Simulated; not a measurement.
Records of electronic-structure calculations.

```cif
data_zrge
_symmetry_space_group_name_H-M 'F-43m'
_symmetry_Int_Tables_number 216
_cell_length_a 5.9985
_cell_length_b 5.9985
_cell_length_c 5.9985
_cell_angle_alpha 90.000
_cell_angle_beta 90.000
_cell_angle_gamma 90.000
_cell_volume 215.84
loop_
_atom_site_label
_atom_site_type_symbol
_atom_site_symmetry_multiplicity
_atom_site_Wyckoff_symbol
_atom_site_fract_x
_atom_site_fract_y
_atom_site_fract_z
_atom_site_occupancy
Zr1 Zr 4 a 0.00000 0.00000 0.00000 1
Ge1 Ge 4 d 0.25000 0.25000 0.75000 1
_calc_subject 'Lattice dynamics of ZrGe (model cell, started as zinc blende)'
_calc_method 'DFT LDA, scalar-relativistic, plane waves, PAW'
_calc_program 'unnamed code'
_calc_settings_of_one_run 'cutoff 420 eV, 12×12×12 k-mesh, 4×4×4 q-mesh, Gaussian occupations, smearing width 0.1 eV'
_calc_cost '2 runs, 8.3 min in all on 4 threads of Arm Neoverse V1, shared host (the runs of this entry)'
_calc_notes 'The structure was built from a prototype and need not be the compound’s stable phase. In doubt: the program warns that the response may not be converged on this k-mesh (in some of the runs), which bears on dielectric and field responses. The program’s warnings: phonon interpolation lacks quadrupole term and vibrations at or below zero. With no gap, or one that is small against the smearing, the frequencies hang on the k mesh and the smearing, most of all near Kohn anomalies. The program warns that the interpolation holds no quadrupole term, so branches close to Γ can be off in this crystal. In this run the field response is not settled by the k meshes in reach, so its dielectric tensor, Born charges and longitudinal modes are rough. The starting cell was built on a prototype and not taken from a measurement, so the phase need not exist. These are harmonic frequencies at zero temperature: anharmonic shifts, linewidths and thermal expansion are left out.'
_calc_space_group_within_0p01_a 'F-43m'
_calc_volume_per_atom '27.0 Å³'
_calc_gap_on_the_k_mesh '0.0331 eV'
_calc_highest_optical_mode_at_the_zone_centre_no_lo_to_term '226 cm⁻¹'
_calc_lowest_optical_zone_centre_mode '226 cm⁻¹'
_calc_lowest_mode_on_the_q_mesh_acoustic_modes_at_gamma_apart '-36.9 cm⁻¹'
_calc_highest_frequency_on_the_path_or_at_a_solved_wavevector '246 cm⁻¹'
_calc_imaginary_modes_on_the_4x4x4_q_mesh 'yes'
```

[Logs are printed without paths, hosts, clocks, repeated set-up lines and the standing remarks that a program may print on its own settings, such as how far it seeks lower states.]

[Hosts, paths, dates, database ids (printed as entryN), source tags and the programs' standing remarks are cut or masked in the printed files.]
